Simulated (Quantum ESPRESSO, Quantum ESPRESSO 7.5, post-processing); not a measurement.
# 1T-CrTe2, 1 layer: cutoff convergence

Aim: how far one choice must go before the vacuum level and the energy of 1T-CrTe2, 1 layer stand still, and what it costs.

Main program and level: Quantum ESPRESSO 7.5; plane-wave DFT, PBE, SSSP efficiency pseudopotentials.

Most raw output is cut from this account.

## (1) Starting point

The cell holds 3 atoms: 2 Te and 1 Cr. Cell: a = 3.690 Å, b = 3.690 Å, c = 20.155 Å, α = 90.0°, β = 90.0°, γ = 120.0°. It derives from CrTe2. Vacuum lies along c.

This sheet is a model structure: its symmetry is held, and its stability is not tested here.

## (2) Ground state: ecutwfc 68 Ry, ecutrho 544 Ry

The first run is the reference of the series.

File c0.in:

```
&control
  prefix = 'c0'
  outdir = './out'
  pseudo_dir = './pseudo'
  calculation = 'scf'
  tprnfor = .true.
/
&system
  ibrav = 0
  nat = 3
  ntyp = 2
  ecutwfc = 68
  ecutrho = 544
  occupations = 'smearing'
  smearing = 'fd'
  degauss = 0.004
  assume_isolated = 'esm'
  esm_bc = 'bc1'
  nspin = 2
  starting_magnetization(2) = 0.5
/
&electrons
  conv_thr = 1e-07
  mixing_beta = 0.4
  electron_maxstep = 120
  mixing_mode = 'local-TF'
/
ATOMIC_SPECIES
  Te  127.6000  Te_pbe_v1.uspp.F.UPF
  Cr  51.9961  cr_pbe_v1.5.uspp.F.UPF
CELL_PARAMETERS angstrom
  3.69000000000000 0.00000000000000 0.00000000000000
  -1.84500000000000 3.19563373996458 0.00000000000000
  0.00000000000000 0.00000000000000 20.15537699807804
ATOMIC_POSITIONS crystal
  Te  0.666666666667 0.333333333333 -0.078276308064
  Cr  0.000000000000 0.000000000000 0.000000000000
  Te  0.333333333333 0.666666666667 0.078276308064
K_POINTS automatic
  6 6 1 0 0 0
```

Command:

```
$ OMP_NUM_THREADS=1 mpirun -n 4 pw.x -nk 2 -in c0.in > c0.out
```

Run time: 1.9 min. Hardware: 4 MPI ranks of Arm Neoverse V1, shared host; peak memory 1.6 GiB; 7.5 min of CPU time.

This step gave:

- free energy: -3109.2004 eV
- energy at zero smearing: -3109.1936 eV
- Fermi energy: -5.140 eV
- magnetization: 2.44 μB
- absolute magnetization: 3.32 μB
- site moments: -0.1302, 2.635, -0.1302 μB
- vacuum line at the lower end of the cell, over the Fermi level: 5.140 eV
- vacuum line at the upper end of the cell, over the Fermi level: 5.140 eV

Electrostatic potential energy of an electron; zero at the Fermi level. Table of potential energy, planar mean by z:

z (Å), potential energy, planar mean (eV) and a bar from the least value:
```
    -10.0        5.1 ################
     -9.5        5.1 ################
     -9.0        5.1 ################
     -8.5        5.1 ################
     -8.0        5.1 ################
     -7.5        5.1 ################
     -7.0        5.1 ################
     -6.5        5.1 ################
     -6.0        5.1 ################
     -5.5        5.1 ################
     -5.0        5.1 ################
     -4.5        5.1 ################
     -4.0        5.1 ################
     -3.5        4.8 ################
     -3.0        4.0 ###############
     -2.5        1.4 #############
     -2.0       12.6 #######################
     -1.5       19.9 ##############################
     -1.0        5.7 #################
     -0.5       -6.1 ######
      0.0      -12.1 
      0.5       -6.1 ######
      1.0        5.7 #################
      1.5       19.9 ##############################
      2.0       12.6 #######################
      2.5        1.4 #############
      3.0        4.0 ###############
      3.5        4.8 ################
      4.0        5.1 ################
      4.5        5.1 ################
      5.0        5.1 ################
      5.5        5.1 ################
      6.0        5.1 ################
      6.5        5.1 ################
      7.0        5.1 ################
      7.5        5.1 ################
      8.0        5.1 ################
      8.5        5.1 ################
      9.0        5.1 ################
      9.5        5.1 ################
     10.0        5.1 ################
```

The program's own clock; routines nest. Time by routine:

```
  routine  wall time (s)  calls
    PWSCF          112.3      1
electrons          109.1      1
  c_bands          50.45     26
  cegterg             47    182
    h_psi          38.49   1148
     fftw          36.52  26108
 vloc_psi          34.78   1148
 sum_band          25.32     26
     newd          12.43     27
  mix_rho          10.76     26
 v_of_rho          10.33     27
     ffts           6.28   3113
      fft           5.15    688
   calbec           2.34   1358
```

The vacuum levels are read from the outermost 0.7 Å of the cell on either side.

The run needed 26 iterations to bring the estimated error under 1e-07 Ry; the largest force on any atom, held or free, is 0.83 eV/Å. The cell keeps a moment of 2.4 μB.

Inside the slab this potential holds the local part of the pseudopotentials, which can be repulsive at the nuclei; only its value in the vacuum has a meaning of its own.

## (3) Ground state: ecutwfc 56 Ry, ecutrho 448 Ry

c1.in is the input of step 2 with these lines changed:

```diff
@@ -1,3 +1,3 @@
 &control
-  prefix = 'c0'
+  prefix = 'c1'
   outdir = './out'
@@ -11,4 +11,4 @@
   ntyp = 2
-  ecutwfc = 68
-  ecutrho = 544
+  ecutwfc = 56
+  ecutrho = 448
   occupations = 'smearing'
```

Command:

```
$ OMP_NUM_THREADS=1 mpirun -n 4 pw.x -nk 2 -in c1.in > c1.out
```

Run time: 97 s. Hardware: 4 MPI ranks; peak memory 1.3 GiB; 6.4 min of CPU time.

Numbers from this step:

| Property | Result |
| --- | --- |
| free energy | -3109.1996 eV |
| energy at zero smearing | -3109.1929 eV |
| Fermi energy | -5.145 eV |
| site moments | -0.1299, 2.635, -0.1299 μB |
| vacuum line at the lower end of the cell, over the Fermi level | 5.145 eV |
| vacuum line at the upper end of the cell, over the Fermi level | 5.145 eV |

The program's own clock; routines nest. Time by routine:

```
  routine  wall time (s)  calls
    PWSCF          95.97      1
electrons          93.35      1
  c_bands          42.15     30
  cegterg          39.03    210
    h_psi           32.7   1169
     fftw          32.05  26786
 vloc_psi          29.84   1169
 sum_band          22.45     30
     newd          10.62     31
  mix_rho           9.92     30
 v_of_rho           8.32     31
     ffts              6   3687
      fft           3.82    788
   calbec           1.85   1407
```

Counted from each run's own zero (the Fermi level), the vacuum level differs from the first run's by +5 meV.

## (4) SCF with pw.x: ecutwfc 45 Ry, ecutrho 360 Ry

c2.in is the input of step 3 with these lines changed:

```diff
@@ -1,3 +1,3 @@
 &control
-  prefix = 'c1'
+  prefix = 'c2'
   outdir = './out'
@@ -11,4 +11,4 @@
   ntyp = 2
-  ecutwfc = 56
-  ecutrho = 448
+  ecutwfc = 45
+  ecutrho = 360
   occupations = 'smearing'
```

Command:

```
$ OMP_NUM_THREADS=1 mpirun -n 4 pw.x -nk 2 -in c2.in > c2.out
```

It took 47 s on 4 MPI ranks; peak memory 0.96 GiB.

Read from the output:

| Property | Result |
| --- | --- |
| free energy | -3109.1951 eV |
| energy at zero smearing | -3109.1883 eV |
| Fermi energy | -5.139 eV |
| site moments | -0.1303, 2.636, -0.1303 μB |
| vacuum line at the lower end of the cell, over the Fermi level | 5.139 eV |
| vacuum line at the upper end of the cell, over the Fermi level | 5.139 eV |

The program's own clock; routines nest. Time by routine:

```
  routine  wall time (s)  calls
    PWSCF          46.66      1
electrons           44.8      1
  c_bands          19.68     21
  cegterg          17.97    147
    h_psi          14.69    832
     fftw          14.08  19205
 vloc_psi          13.22    832
 sum_band          10.96     21
     newd           5.45     22
 v_of_rho           4.52     22
  mix_rho           4.37     21
     ffts           2.51   2476
      fft           1.92    563
 init_run           1.08      1
```

Counted from each run's own zero (the Fermi level), the vacuum level differs from the first run's by -2 meV.

## (5) SCF with pw.x: ecutwfc 38 Ry, ecutrho 304 Ry

c3.in is the input of step 4 with these lines changed:

```diff
@@ -1,3 +1,3 @@
 &control
-  prefix = 'c2'
+  prefix = 'c3'
   outdir = './out'
@@ -11,4 +11,4 @@
   ntyp = 2
-  ecutwfc = 45
-  ecutrho = 360
+  ecutwfc = 38
+  ecutrho = 304
   occupations = 'smearing'
```

Command:

```
$ OMP_NUM_THREADS=1 mpirun -n 4 pw.x -nk 2 -in c3.in > c3.out
```

It took 35 s on 4 MPI ranks; peak memory 0.78 GiB.

This step gave:

| Item | Value |
| --- | --- |
| free energy | -3109.1936 eV |
| energy at zero smearing | -3109.1868 eV |
| Fermi energy | -5.140 eV |
| absolute magnetization | 3.33 μB |
| vacuum line at the lower end of the cell, over the Fermi level | 5.140 eV |
| vacuum line at the upper end of the cell, over the Fermi level | 5.140 eV |

The program's own clock; routines nest. Time by routine:

```
  routine  wall time (s)  calls
    PWSCF          34.95      1
electrons          33.47      1
  c_bands          14.37     21
  cegterg          13.05    147
    h_psi           10.8    760
     fftw          10.61  17735
 vloc_psi           9.76    760
 sum_band           8.45     21
     newd           4.11     22
  mix_rho           3.47     21
 v_of_rho           3.22     22
     ffts           2.01   2530
      fft           1.42    563
 init_run           0.86      1
```

Counted from each run's own zero (the Fermi level), the vacuum level differs from the first run's by -1 meV.

## (6) Ground state: ecutwfc 31 Ry, ecutrho 248 Ry

c4.in is the input of step 5 with these lines changed:

```diff
@@ -1,3 +1,3 @@
 &control
-  prefix = 'c3'
+  prefix = 'c4'
   outdir = './out'
@@ -11,4 +11,4 @@
   ntyp = 2
-  ecutwfc = 38
-  ecutrho = 304
+  ecutwfc = 31
+  ecutrho = 248
   occupations = 'smearing'
```

Command:

```
$ OMP_NUM_THREADS=1 mpirun -n 4 pw.x -nk 2 -in c4.in > c4.out
```

Run time: 22 s. Hardware: 4 MPI ranks; peak memory 0.61 GiB.

Numbers from this step:

```
free energy                                                    : -3109.0909 eV
energy at zero smearing                                        : -3109.0842 eV
Fermi energy                                                   : -5.141 eV
site moments                                                   : -0.1308, 2.637, -0.1308 μB
vacuum line at the lower end of the cell, over the Fermi level : 5.141 eV
vacuum line at the upper end of the cell, over the Fermi level : 5.141 eV
```

The program's own clock; routines nest. Time by routine:

```
  routine  wall time (s)  calls
    PWSCF          21.08      1
electrons          19.96      1
  c_bands           7.78     19
  cegterg           6.94    133
    h_psi           5.39    703
 sum_band           5.36     19
     fftw           4.97  15725
 vloc_psi           4.69    703
     newd           2.76     20
  mix_rho           2.11     19
 v_of_rho           2.07     20
     ffts           1.12   2292
      fft           0.89    513
 init_run           0.62      1
```

Counted from each run's own zero (the Fermi level), the vacuum level differs from the first run's by +1 meV.

## (7) Self-consistent run: ecutwfc 25 Ry, ecutrho 200 Ry

c5.in is the input of step 6 with these lines changed:

```diff
@@ -1,3 +1,3 @@
 &control
-  prefix = 'c4'
+  prefix = 'c5'
   outdir = './out'
@@ -11,4 +11,4 @@
   ntyp = 2
-  ecutwfc = 31
-  ecutrho = 248
+  ecutwfc = 25
+  ecutrho = 200
   occupations = 'smearing'
```

Command:

```
$ OMP_NUM_THREADS=1 mpirun -n 4 pw.x -nk 2 -in c5.in > c5.out
```

It took 17 s on 4 MPI ranks; peak memory 0.48 GiB; 68 s of CPU time.

Read from the output:

- free energy: -3107.5893 eV
- energy at zero smearing: -3107.5828 eV
- Fermi energy: -5.159 eV
- absolute magnetization: 3.34 μB
- site moments: -0.1318, 2.641, -0.1318 μB
- vacuum line at the lower end of the cell, over the Fermi level: 5.159 eV
- vacuum line at the upper end of the cell, over the Fermi level: 5.159 eV

The program's own clock; routines nest. Time by routine:

```
  routine  wall time (s)  calls
    PWSCF          16.44      1
electrons          15.57      1
  c_bands           7.21     19
  cegterg           6.54    133
    h_psi           5.35    689
     fftw            5.2  15647
 vloc_psi           4.82    689
 sum_band           3.94     19
     newd           1.72     20
  mix_rho           1.54     19
 v_of_rho           1.26     20
     ffts           0.93   1984
 init_run           0.51      1
      fft           0.45    513
```

Counted from each run's own zero (the Fermi level), the vacuum level differs from the first run's by +19 meV.

## (8) SCF with pw.x: ecutwfc 20 Ry, ecutrho 160 Ry

c6.in is the input of step 7 with these lines changed:

```diff
@@ -1,3 +1,3 @@
 &control
-  prefix = 'c5'
+  prefix = 'c6'
   outdir = './out'
@@ -11,4 +11,4 @@
   ntyp = 2
-  ecutwfc = 25
-  ecutrho = 200
+  ecutwfc = 20
+  ecutrho = 160
   occupations = 'smearing'
```

Command:

```
$ OMP_NUM_THREADS=1 mpirun -n 4 pw.x -nk 2 -in c6.in > c6.out
```

Elapsed: 11 s, on 4 MPI ranks; peak memory 0.34 GiB.

Numbers from this step:

- free energy: -3098.8132 eV
- energy at zero smearing: -3098.8072 eV
- Fermi energy: -5.237 eV
- absolute magnetization: 3.38 μB
- site moments: -0.1364, 2.663, -0.1364 μB
- vacuum line at the lower end of the cell, over the Fermi level: 5.237 eV
- vacuum line at the upper end of the cell, over the Fermi level: 5.237 eV

The program's own clock; routines nest. Time by routine:

```
  routine  wall time (s)  calls
    PWSCF          10.46      1
electrons           9.78      1
  c_bands           3.66     21
  cegterg           3.28    147
 sum_band           2.88     21
    h_psi           2.34    705
     fftw           2.01  16395
 vloc_psi           1.96    705
     newd           1.39     22
 v_of_rho           1.13     22
  mix_rho           0.78     21
      fft            0.5    563
 init_run           0.37      1
     ffts           0.36   1674
```

Counted from each run's own zero (the Fermi level), the vacuum level differs from the first run's by +97 meV.

## (9) The series side by side

All levels:

```
                        level  vacuum level over the Fermi level (eV)  its change from the first (meV)  energy from the first (meV an atom)  SCF iterations  wall time (s)  peak memory (GiB)  CPU time (s)
ecutwfc 68 Ry, ecutrho 544 Ry                                    5.14                                0                                    0              26          112.9               1.64         451.2
ecutwfc 56 Ry, ecutrho 448 Ry                                   5.145                            4.794                               0.2295              30          96.53               1.27         385.7
ecutwfc 45 Ry, ecutrho 360 Ry                                   5.139                           -1.704                                1.773              21           47.2               0.96         188.4
ecutwfc 38 Ry, ecutrho 304 Ry                                    5.14                          -0.5957                                2.274              21          35.48               0.78         141.6
ecutwfc 31 Ry, ecutrho 248 Ry                                   5.141                              0.9                                36.48              19          21.61               0.61         86.13
ecutwfc 25 Ry, ecutrho 200 Ry                                   5.159                            18.67                                536.9              19          16.99               0.48         67.61
ecutwfc 20 Ry, ecutrho 160 Ry                                   5.237                            96.92                                 3462              21             11               0.34         43.71
```

## (10) Outcome

| Property | Result |
| --- | --- |
| vacuum level over the Fermi level, ecutwfc 68 Ry, ecutrho 544 Ry | 5.140 eV |
| cheapest step of the main series that, with all steps before it, keeps the vacuum level within 20 meV of the first | ecutwfc 25 Ry, ecutrho 200 Ry: +19 meV, 68 s of CPU time against 7.5 min |
| setting with the largest shift of the level | ecutwfc 20 Ry, ecutrho 160 Ry: +97 meV |

The cheapest step of the main series that, with all steps before it, keeps the vacuum level within 20 meV of the first is ecutwfc 25 Ry, ecutrho 200 Ry: +19 meV, 68 s of CPU time against 7.5 min. Over the series the energy moves by up to 3462 meV an atom and the vacuum level by up to 97 meV. The times come from a shared host and are rough. Peak memory is sampled during the run and can miss the peak. The geometry is as built, not relaxed.

[Logs are printed without paths, hosts, clocks, repeated set-up lines and the standing remarks that a program may print on its own settings, such as how far it seeks lower states.]

[Hosts, paths, dates, database ids (printed as entryN), source tags and the programs' standing remarks are cut or masked in the printed files.]

[Maps of the electrostatic potential energy from the unnamed code leave out the sawtooth potential of an applied field or a dipole correction, so their vacuum need not be flat; planar profiles and work functions include it.]
